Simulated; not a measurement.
**Simulated STM of Mg(0001)-(√3×√3)R30°-H, top site**

Aim: Tersoff-Hamann images and vacuum spectra of Mg(0001)-(√3×√3)R30°-H, top site.

Method: plane-wave DFT, PBEsol, built-in PAW, in the first sound run; inputs show where later runs differ.

## (1) The starting structure

The cell holds 13 atoms: 12 Mg and 1 H. Its edges and angles: a = 5.560 Å, b = 5.560 Å, c = 26.574 Å, α = 90.0°, β = 90.0°, γ = 60.0°. Vacuum lies along c.

As a file:

```cif
data_structure
_symmetry_space_group_name_H-M 'P 1'
_symmetry_Int_Tables_number 1
_cell_length_a 5.5599
_cell_length_b 5.5599
_cell_length_c 26.5736
_cell_angle_alpha 90.000
_cell_angle_beta 90.000
_cell_angle_gamma 60.000
_cell_volume 711.40
loop_
_atom_site_label
_atom_site_type_symbol
_atom_site_fract_x
_atom_site_fract_y
_atom_site_fract_z
_atom_site_occupancy
Mg1 Mg 0.00000 0.33333 0.31987 1
Mg2 Mg 0.33333 0.66667 0.31987 1
Mg3 Mg 0.66667 0.00000 0.31987 1
Mg4 Mg 0.00000 0.00000 0.41795 1
Mg5 Mg 0.33333 0.33333 0.41795 1
Mg6 Mg 0.66667 0.66667 0.41795 1
Mg7 Mg 0.00000 0.33333 0.51604 1
Mg8 Mg 0.33333 0.66667 0.51604 1
Mg9 Mg 0.66667 0.00000 0.51604 1
Mg10 Mg 0.00000 0.00000 0.61413 1
Mg11 Mg 0.33333 0.33333 0.61413 1
Mg12 Mg 0.66667 0.66667 0.61413 1
H13 H 0.00000 0.00000 0.68013 1
```

## (2) Relaxing the slab

The structure is relaxed first, because levels and dipoles at a surface follow the positions of the outer atoms.

The input, input.yaml:

```yaml
crystal:
  lattice:
    - [5.5598830923, 0.0, 0.0]
    - [2.7799415461, 4.815, 0.0]
    - [0.0, 0.0, 26.5736227127]
  atoms:
    - { symbol: Mg, position: [0.0, 0.33333333, 0.3198660601] }
    - { symbol: Mg, position: [0.33333333, 0.66666667, 0.3198660601] }
    - { symbol: Mg, position: [0.66666667, 0.0, 0.3198660601] }
    - { symbol: Mg, position: [0.0, 0.0, 0.4179527993] }
    - { symbol: Mg, position: [0.33333333, 0.33333333, 0.4179527993] }
    - { symbol: Mg, position: [0.66666667, 0.66666667, 0.4179527993] }
    - { symbol: Mg, position: [0.0, 0.33333333, 0.5160395385] }
    - { symbol: Mg, position: [0.33333333, 0.66666667, 0.5160395385] }
    - { symbol: Mg, position: [0.66666667, 0.0, 0.5160395385] }
    - { symbol: Mg, position: [0.0, 0.0, 0.6141262776] }
    - { symbol: Mg, position: [0.33333333, 0.33333333, 0.6141262776] }
    - { symbol: Mg, position: [0.66666667, 0.66666667, 0.6141262776] }
    - { symbol: H, position: [0.0, 0.0, 0.6801339399] }
kpoints:
  mp_grid: { grid: [6, 6, 1] }
hamiltonian:
  xc: pbesol
scf:
  occupations: { method: fermi_dirac, width: 0.1 }
  convergence: { dr2_threshold: 1.0e-08 }
efield:
  axis: 3
  dipole_correction: true
  ramp_position: 0.97
  ramp_width: 0.06
relax:
  f_tol: 0.015
  max_steps: 90
  constraints: [{ sites: [0, 1, 2, 3, 4, 5] }]
output:
  write_potential: true
  write_density: true
  volumetric_format: npy
```

The run is started by

```console
> dft run input.yaml --threads 4 --pin off --max-ram 6144MiB --backend cpu --events-out ev --progress --plain --runs-dir out
```

Numbers of over 12 decimals in the logs are rounded to 6 here.

Log:

```text
Engine: dft, x86_64-unknown-linux-gnu
Pseudopotentials: kind: paw
Pseudopotential: Mg, paw, valence charge 10, recommended cutoff 420 eV (normal), Mg.paw
Pseudopotential: H, paw, valence charge 1, recommended cutoff 420 eV (normal), H.paw
Functional definition: PBEsol
  exchange = pbesol_x
  correlation = pbesol_c
Crystal: 13 atoms, lattice volume = 711.398 Å³
Basis set: ecut = 420 eV, 13937 PW (Γ), exchange–correlation on 80×80×360 points (8 copies of the dense FFT grid, shifted against one another)
Bands: 74, of which v1, the nominal top of the filled ones, is band 61 counted from 1 (60 counted from 0)
Symmetry: 6 space group operations
Space group: P31m (ITA 157), of the structure as read, at distance tolerance 8.9e-5 Å
k-points: 7 of 36 (time reversal used)
Non-local potential: Mg, projectors of the file, l = 0: 3, l = 1: 2, l = 2: 1
Non-local potential: H, projectors of the file, l = 0: 2, l = 1: 1
PAW form: soft (Blöchl's): semilocal exchange-correlation on the pseudo side does not see the compensation charge
PAW frozen core: Mg, regenerated for the run's functional, and the local potential with it (the file was generated under x = pbe(κ = 0.804, μ = 0.219515), c = pbe(β = 0.066725))
PAW one-centre angular grid: Mg, 110 points (default); XC on 64 Gauss nodes
PAW one-centre angular grid: H, 110 points (default); XC on 64 Gauss nodes
Initial density: superposition of atomic densities (neutral atoms: chi_scale 0, normalization atom), corrected by the library's trained network
Initial wavefunctions: pseudopotential atomic-orbital guess
Functional: x = pbesol(κ = 0.804, μ = 0.123457), c = pbesol(β = 0.046)
SCF iter   1: F=—  HF=-22957.462147 eV  |F-HF|=—  |Δ(HF+E_count)|=         —  Δρ=2.65e-3  dr2=1.58e-1  ethr=1.77e-3  p=-0.157 e·Å  D=-3.99e-2 V/Å  ΔV_dip=1.06 eV  dr2_dipole=2.03e-2  V_vac-E_F(+/−)=4.88/3.83 eV  ⟨swp⟩=13.9  Hψ=2821  notcnv=0  defer=2
efield: sawtooth ramp at fractional position 0.9700 (set: `efield.ramp_position`, or a place that a band, a saddle search or an elastic batch's reference lends), width 0.0600; the density the first Hamiltonian is built on has a dipole p = -0.157 e·Å; the dipole correction subtracts the counter field D = -3.99e-2 V/Å, which shifts the + side's vacuum level by +1.06 eV against the − side's; the planar-averaged density in the ramp window peaks in size at 2.9e-5 e/Å³
preconditioner: auto → LDOS  [metal: Δε(μ)=0.077 eV  Ē_g=4.692 eV  σ=0.100 eV  W_gap=0.19  n_scr=94 (ndim 8)  ℏωp=7.0 eV  f_vac=0.541  D(μ)=5.35/eV (n_scr^D=8)  β→1.0]
SCF iter   2: F=—  HF=-22957.442392 eV  |F-HF|=—  |Δ(HF+E_count)|=   1.98e-2  Δρ=1.04e-3  dr2=1.55e-2  ethr=1.31e-4  p=-0.145 e·Å  D=-3.69e-2 V/Å  ΔV_dip=0.98 eV  dr2_dipole=4.56e-3  V_vac-E_F(+/−)=4.75/3.77 eV  ⟨swp⟩=2.1  Hψ=775  notcnv=0  defer=3
SCF iter   3: F=—  HF=-22957.440529 eV  |F-HF|=—  |Δ(HF+E_count)|=   1.86e-3  Δρ=4.05e-4  dr2=1.41e-3  ethr=1.28e-5  p=-0.144 e·Å  D=-3.67e-2 V/Å  ΔV_dip=0.98 eV  dr2_dipole=1.84e-6  V_vac-E_F(+/−)=4.73/3.76 eV  ⟨swp⟩=3.0  Hψ=988  notcnv=0  defer=3
SCF iter   4: F=—  HF=-22957.440352 eV  |F-HF|=—  |Δ(HF+E_count)|=   1.78e-4  Δρ=1.14e-4  dr2=1.44e-4  ethr=1.17e-6  p=-0.145 e·Å  D=-3.68e-2 V/Å  ΔV_dip=0.98 eV  dr2_dipole=3.72e-6  V_vac-E_F(+/−)=4.73/3.75 eV  ⟨swp⟩=2.1  Hψ=847  notcnv=0  defer=3
SCF iter   5: F=—  HF=-22957.440325 eV  |F-HF|=—  |Δ(HF+E_count)|=   2.63e-5  Δρ=1.62e-5  dr2=3.10e-6  ethr=1.19e-7  p=-0.145 e·Å  D=-3.68e-2 V/Å  ΔV_dip=0.98 eV  dr2_dipole=3.70e-7  V_vac-E_F(+/−)=4.72/3.75 eV  ⟨swp⟩=3.0  Hψ=1007  notcnv=0  defer=3
SCF iter   6: F=—  HF=-22957.440327 eV  |F-HF|=—  |Δ(HF+E_count)|=   1.93e-6  Δρ=2.30e-6  dr2=1.13e-7  ethr=2.56e-9  p=-0.145 e·Å  D=-3.68e-2 V/Å  ΔV_dip=0.98 eV  dr2_dipole=5.62e-9  V_vac-E_F(+/−)=4.72/3.75 eV  ⟨swp⟩=2.0  Hψ=617  notcnv=0  defer=3
SCF iter   7: F=-22957.440327 eV  HF=-22957.440327 eV  |F-HF|=4.84e-9  |Δ(HF+E_count)|=   7.16e-8  Δρ=5.07e-7  dr2=3.95e-9  ethr=8.26e-12  p=-0.145 e·Å  D=-3.68e-2 V/Å  ΔV_dip=0.98 eV  dr2_dipole=8.24e-10  V_vac-E_F(+/−)=4.72/3.75 eV  ⟨swp⟩=9.9  Hψ=2992  notcnv=0
SCF 1 converged in 7 iterations: F = -22957.440327 eV  dr2 = 3.95e-9
  greatest PAW one-centre occupation: 1.000 electrons in one spin orbital (limit 2), on the Mg atom at site 9 (counted from 0), in its partial waves of l = 0
relax step   1: F+E_penalty+E_count = -22957.44032730 eV  Δ(F+E_penalty+E_count) = +0.000e0 eV  max|allowed force component| = 2.043e-1 eV/Å  Δτ_max = 0.0000 Å  (7 SCF iters, accepted)
Initial density: handed on by an earlier stage of this run
Initial wavefunctions: those handed on with the density
iter 1 solved again at ethr=1.45e-5 eV; its pass at ethr=3.10e-3 eV (dr2=1.76e-2 eV) is discarded
SCF iter   1: F=—  HF=-22957.452572 eV  |F-HF|=—  |Δ(HF+E_count)|=         —  Δρ=1.01e-3  dr2=2.07e-2  ethr=1.45e-5  p=-0.145 e·Å  D=-3.68e-2 V/Å  ΔV_dip=0.98 eV  dr2_dipole=4.85e-5  V_vac-E_F(+/−)=4.73/3.76 eV  ⟨swp⟩=2.7  Hψ=1746  notcnv=0  defer=1
efield: sawtooth ramp at fractional position 0.9700 (set: `efield.ramp_position`, or a place that a band, a saddle search or an elastic batch's reference lends), width 0.0600; the density the first Hamiltonian is built on has a dipole p = -0.145 e·Å; the dipole correction subtracts the counter field D = -3.68e-2 V/Å, which shifts the + side's vacuum level by +0.98 eV against the − side's; the planar-averaged density in the ramp window peaks in size at 6.5e-7 e/Å³
preconditioner: auto → LDOS  [metal: Δε(μ)=0.070 eV  Ē_g=4.714 eV  σ=0.100 eV  W_gap=0.17  n_scr=94 (ndim 8)  ℏωp=7.0 eV  f_vac=0.543  D(μ)=5.46/eV (n_scr^D=8)  β→1.0]
SCF iter   2: F=—  HF=-22957.450587 eV  |F-HF|=—  |Δ(HF+E_count)|=   1.99e-3  Δρ=2.76e-4  dr2=1.77e-3  ethr=1.45e-5  p=-0.146 e·Å  D=-3.71e-2 V/Å  ΔV_dip=0.99 eV  dr2_dipole=5.02e-4  V_vac-E_F(+/−)=4.73/3.74 eV  ⟨swp⟩=2.0  Hψ=586  notcnv=0  defer=1
SCF iter   3: F=—  HF=-22957.450667 eV  |F-HF|=—  |Δ(HF+E_count)|=   7.96e-5  Δρ=8.99e-5  dr2=1.32e-4  ethr=1.46e-6  p=-0.148 e·Å  D=-3.76e-2 V/Å  ΔV_dip=1.00 eV  dr2_dipole=8.41e-6  V_vac-E_F(+/−)=4.74/3.74 eV  ⟨swp⟩=2.0  Hψ=586  notcnv=0  defer=1
SCF iter   4: F=—  HF=-22957.450690 eV  |F-HF|=—  |Δ(HF+E_count)|=   2.35e-5  Δρ=2.21e-5  dr2=7.87e-6  ethr=1.09e-7  p=-0.148 e·Å  D=-3.78e-2 V/Å  ΔV_dip=1.00 eV  dr2_dipole=1.25e-6  V_vac-E_F(+/−)=4.75/3.74 eV  ⟨swp⟩=2.0  Hψ=599  notcnv=0  defer=1
SCF iter   5: F=—  HF=-22957.450710 eV  |F-HF|=—  |Δ(HF+E_count)|=   1.97e-5  Δρ=4.19e-6  dr2=3.60e-7  ethr=6.50e-9  p=-0.149 e·Å  D=-3.78e-2 V/Å  ΔV_dip=1.00 eV  dr2_dipole=3.21e-8  V_vac-E_F(+/−)=4.75/3.74 eV  ⟨swp⟩=2.0  Hψ=609  notcnv=0  defer=1
SCF iter   6: F=-22957.450710 eV  HF=-22957.450710 eV  |F-HF|=2.06e-8  |Δ(HF+E_count)|=   1.14e-7  Δρ=8.44e-7  dr2=4.65e-9  ethr=8.26e-12  p=-0.149 e·Å  D=-3.78e-2 V/Å  ΔV_dip=1.00 eV  dr2_dipole=1.56e-11  V_vac-E_F(+/−)=4.75/3.74 eV  ⟨swp⟩=8.3  Hψ=3696  notcnv=0
SCF 2 converged in 6 iterations: F = -22957.450710 eV  dr2 = 4.65e-9
relax step   2: F+E_penalty+E_count = -22957.45071029 eV  Δ(F+E_penalty+E_count) = -1.038e-2 eV  max|allowed force component| = 2.327e-2 eV/Å  Δτ_max = 0.0727 Å  (6 SCF iters, accepted)
SCF iter   1: F=—  HF=-22957.451742 eV  |F-HF|=—  |Δ(HF+E_count)|=         —  Δρ=4.11e-4  dr2=6.03e-3  ethr=3.65e-5  p=-0.149 e·Å  D=-3.78e-2 V/Å  ΔV_dip=1.00 eV  dr2_dipole=1.18e-3  V_vac-E_F(+/−)=4.75/3.75 eV  ⟨swp⟩=4.7  Hψ=1061  notcnv=0  defer=3
efield: sawtooth ramp at fractional position 0.9700 (set: `efield.ramp_position`, or a place that a band, a saddle search or an elastic batch's reference lends), width 0.0600; the density the first Hamiltonian is built on has a dipole p = -0.149 e·Å; the dipole correction subtracts the counter field D = -3.78e-2 V/Å, which shifts the + side's vacuum level by +1.00 eV against the − side's; the planar-averaged density in the ramp window peaks in size at 6.6e-7 e/Å³
preconditioner: auto → LDOS  [metal: Δε(μ)=0.062 eV  Ē_g=4.720 eV  σ=0.100 eV  W_gap=0.15  n_scr=94 (ndim 8)  ℏωp=7.0 eV  f_vac=0.543  D(μ)=5.49/eV (n_scr^D=8)  β→1.0]
SCF iter   2: F=—  HF=-22957.451589 eV  |F-HF|=—  |Δ(HF+E_count)|=   1.53e-4  Δρ=1.31e-4  dr2=1.95e-3  ethr=4.98e-6  p=-0.147 e·Å  D=-3.75e-2 V/Å  ΔV_dip=1.00 eV  dr2_dipole=8.38e-4  V_vac-E_F(+/−)=4.74/3.75 eV  ⟨swp⟩=2.0  Hψ=673  notcnv=0  defer=3
SCF iter   3: F=—  HF=-22957.451528 eV  |F-HF|=—  |Δ(HF+E_count)|=   6.07e-5  Δρ=5.36e-5  dr2=3.49e-5  ethr=1.61e-6  p=-0.149 e·Å  D=-3.80e-2 V/Å  ΔV_dip=1.01 eV  dr2_dipole=5.45e-6  V_vac-E_F(+/−)=4.75/3.74 eV  ⟨swp⟩=1.4  Hψ=518  notcnv=0  defer=3
SCF iter   4: F=—  HF=-22957.451505 eV  |F-HF|=—  |Δ(HF+E_count)|=   2.37e-5  Δρ=1.29e-5  dr2=2.23e-6  ethr=2.88e-8  p=-0.150 e·Å  D=-3.82e-2 V/Å  ΔV_dip=1.02 eV  dr2_dipole=1.76e-7  V_vac-E_F(+/−)=4.76/3.74 eV  ⟨swp⟩=2.0  Hψ=623  notcnv=0  defer=3
SCF iter   5: F=—  HF=-22957.451544 eV  |F-HF|=—  |Δ(HF+E_count)|=   3.91e-5  Δρ=3.63e-6  dr2=8.52e-7  ethr=1.85e-9  p=-0.150 e·Å  D=-3.82e-2 V/Å  ΔV_dip=1.02 eV  dr2_dipole=2.35e-7  V_vac-E_F(+/−)=4.76/3.74 eV  ⟨swp⟩=2.0  Hψ=604  notcnv=0  defer=3
SCF iter   6: F=-22957.451544 eV  HF=-22957.451544 eV  |F-HF|=2.01e-8  |Δ(HF+E_count)|=   1.39e-7  Δρ=8.03e-7  dr2=5.77e-9  ethr=8.26e-12  p=-0.150 e·Å  D=-3.82e-2 V/Å  ΔV_dip=1.02 eV  dr2_dipole=9.13e-10  V_vac-E_F(+/−)=4.76/3.74 eV  ⟨swp⟩=8.7  Hψ=3255  notcnv=0
SCF 3 converged in 6 iterations: F = -22957.451544 eV  dr2 = 5.77e-9
relax step   3: F+E_penalty+E_count = -22957.45154378 eV  Δ(F+E_penalty+E_count) = -8.335e-4 eV  max|allowed force component| = 5.890e-3 eV/Å  Δτ_max = 0.0334 Å  (6 SCF iters, accepted)
NSCF: frozen V_eff on 7 k-points
the band table was solved once a step of the walk had ended and its energy, with any forces and stress, was formed, with the checks that follow a solve (2491 applications of the Hamiltonian). They found nothing against the state; the energy, forces and stress were not computed again (output.eigenvalues in the input reference)
WARN: The input density's exchange-correlation potential varies sharply where the density is thin. Do not read a vacuum level from v_tot or v_xc, or from such a field of the output density. On a cell that repeats whose density bears no net charge and no dipole along the vacuum's axis use v_es (v_loc + v_h of the components); under efield.dipole_correction with no amplitude use v_es + v_field, which holds any external [...]
SCF converged after 6 iterations
Free energy (F): -22957.451544 eV
Harris-Foulkes:  -22957.451544 eV  (|F-HF|=2.01e-8)
Internal energy: -22957.268652 eV  (E = F + TS)
E sigma→0 (E₀):  -22957.360098 eV
Entropy (-TS):   -0.182891 eV (-14.069 meV/atom)
Fermi energy:    -0.379064 eV
Dipole field:    D = -0.038225 V/Å  (p = -0.150278 e·Å, saw-weighted, corrected)
Work function:   Φ+ = 4.7571 eV   Φ− = 3.7413 eV
Levels:          The Fermi level and band energies are counted from a zero that moves with the ramp; work functions are not
--- Per-component energies (eV) ---
  E_band       = -4996.545394
  E_kinetic    = 906.497347
  E_local      = -103155.478564  (includes V_loc(G=0)·N_el)
  E_nonlocal   = 1158.681706
  E_hartree    = 48433.440470
  E_xc         = -341.520593
  E_vxc        = -442.713370  (∫ρ·V_xc dr)
  E_paw        = -3377.246600  (= ΣΔE_a)
  E_vpaw       = -326.415386  (= ΣTr[D̂ρ^β])
  E_aug_tail   = -0.001075  (compensation charges beyond the density's cutoff)
  E_efield     = 0.002872  (sawtooth field / dipole correction)
  E_vefield    = -3.997066  (∫n·V_field dr)
  E_ewald      = 33417.649438
  E_core_change = 0.706347  (= ΣΔE_core)
  E_smearing   = -0.182891  (= −TS)
  E_closure    = -0.000000  (closes the sum)
  Σ components = -22957.451544   (vs F -22957.451544, Δ=0.00e0)
--- Forces (eV/Å), atoms counted from 1 ---
  atom   1  Mg    -0.00840512    -0.01455810     0.03029093
  atom   2  Mg    -0.00840512     0.01455810     0.03029093
  atom   3  Mg     0.01681025     0.00000000     0.03029093
  atom   4  Mg     0.00000000     0.00000000    -0.04190980
  atom   5  Mg     0.00000000     0.00000000    -0.02761959
  atom   6  Mg     0.00000000    -0.00000000    -0.02761959
  atom   7  Mg    -0.00051354    -0.00088948     0.00262220
  atom   8  Mg    -0.00051354     0.00088948     0.00262220
  atom   9  Mg     0.00102708     0.00000000     0.00262220
  atom  10  Mg     0.00000000     0.00000000     0.00589032
  atom  11  Mg     0.00000000     0.00000000    -0.00153250
  atom  12  Mg     0.00000000     0.00000000    -0.00153250
  atom  13  H     -0.00000000     0.00000000    -0.00443031
  max |Σ_I F_I| component: 1.46e-5 eV/Å
--- Band table (eV; the first three rows and the last of 7) ---
  k-point 0: bands = [... 57 lower, -0.7362, -0.7362, -0.4267, -0.0406, -0.0406, -0.0339, 0.0000, 0.0000, ... 9 higher]
  k-point 1: bands = [... 57 lower, -0.8580, -0.8195, -0.6552, -0.2564, 0.2528, 0.4249, 0.5423, 0.6640, ... 9 higher]
  k-point 2: bands = [... 57 lower, -1.5707, -1.3488, -1.2414, -0.4222, -0.0847, 0.0732, 0.4806, 1.4727, ... 9 higher]
  k-point 6: bands = [... 57 lower, -1.9736, -0.9708, -0.9708, -0.3213, 0.7378, 0.7378, 1.1717, 1.3675, ... 9 higher]
--- Relaxed structure (3 steps of the walk, 3 accepted, 0 SCFs on fresh bases) ---
  F+E_penalty+E_count = -22957.45154378 eV   max|allowed force component| = 5.890e-3 eV/Å
  atoms:
    - { symbol: Mg, position: [0.0, 0.333333, 0.3198660601] }
    - { symbol: Mg, position: [0.33333333, 0.66666667, 0.3198660601] }
    - { symbol: Mg, position: [0.66666667, 0.0, 0.3198660601] }
    - { symbol: Mg, position: [0.0, 0.0, 0.4179527993] }
    - { symbol: Mg, position: [0.333333, 0.333333, 0.4179527993] }
    - { symbol: Mg, position: [0.666667, 0.666667, 0.4179527993] }
    - { symbol: Mg, position: [-5.551115123125783e-17, 0.331340, 0.514450] }
    - { symbol: Mg, position: [0.331340, 0.668660, 0.514450] }
    - { symbol: Mg, position: [0.668660, 2.5783503875054724e-19, 0.514450] }
    - { symbol: Mg, position: [-1.081143780695388e-18, 5.405718903476935e-19, 0.611070] }
    - { symbol: Mg, position: [0.333333, 0.333333, 0.610133] }
    - { symbol: Mg, position: [0.666667, 0.666667, 0.610133] }
    - { symbol: H, position: [-7.82018787490013e-19, 3.9100939374500607e-19, 0.677923] }
```

It took 17 s on 4 threads of Intel Xeon Platinum 8375C at 2.90GHz (Ice Lake), shared host; peak memory 1.4 GiB; 64 s of CPU time.

Relaxation path:

| step | energy less that of the first step (eV) | largest force component (eV/Å) |
| --- | --- | --- |
| 1 | 0.0000 | 0.2043 |
| 2 | -0.0104 | 0.0233 |
| 3 | -0.0112 | 0.0059 |

The run keeps the 6 symmetry operations that it works with, so distortions that break them were not tested.

The atoms that moved most (Å):

| atom | dx | dy | dz | length |
| --- | --- | --- | --- | --- |
| Mg11 | 0.000 | 0.000 | -0.106 | 0.106 |
| Mg12 | 0.000 | 0.000 | -0.106 | 0.106 |
| Mg10 | 0.000 | 0.000 | -0.081 | 0.081 |
| H13 | 0.000 | 0.000 | -0.059 | 0.059 |
| Mg8 | -0.006 | 0.010 | -0.042 | 0.044 |
| Mg7 | -0.006 | -0.010 | -0.042 | 0.044 |
| Mg9 | 0.011 | 0.000 | -0.042 | 0.044 |

Numbers from this step:

```yaml
energy_at_zero_smearing: -22957.3601 eV
work_function_upper_face: 4.757 eV
work_function_lower_face: 3.741 eV
dipole_along_the_normal: -0.1503 e·Å
step_between_the_vacuum_levels: 1.016 eV
```

The relaxation took 3 steps and lowered the energy by 0.011 eV; the largest force on the free atoms ends at 0.0059 eV/Å.

The work function of the upper face is 4.76 eV.

(Part 1 of 4 ends here.)

[Logs are printed without paths, hosts, clocks, repeated set-up lines and the standing remarks that a program may print on its own settings, such as how far it seeks lower states.]

[Hosts, paths, dates, database ids (printed as entryN), source tags and the programs' standing remarks are cut or masked in the printed files.]
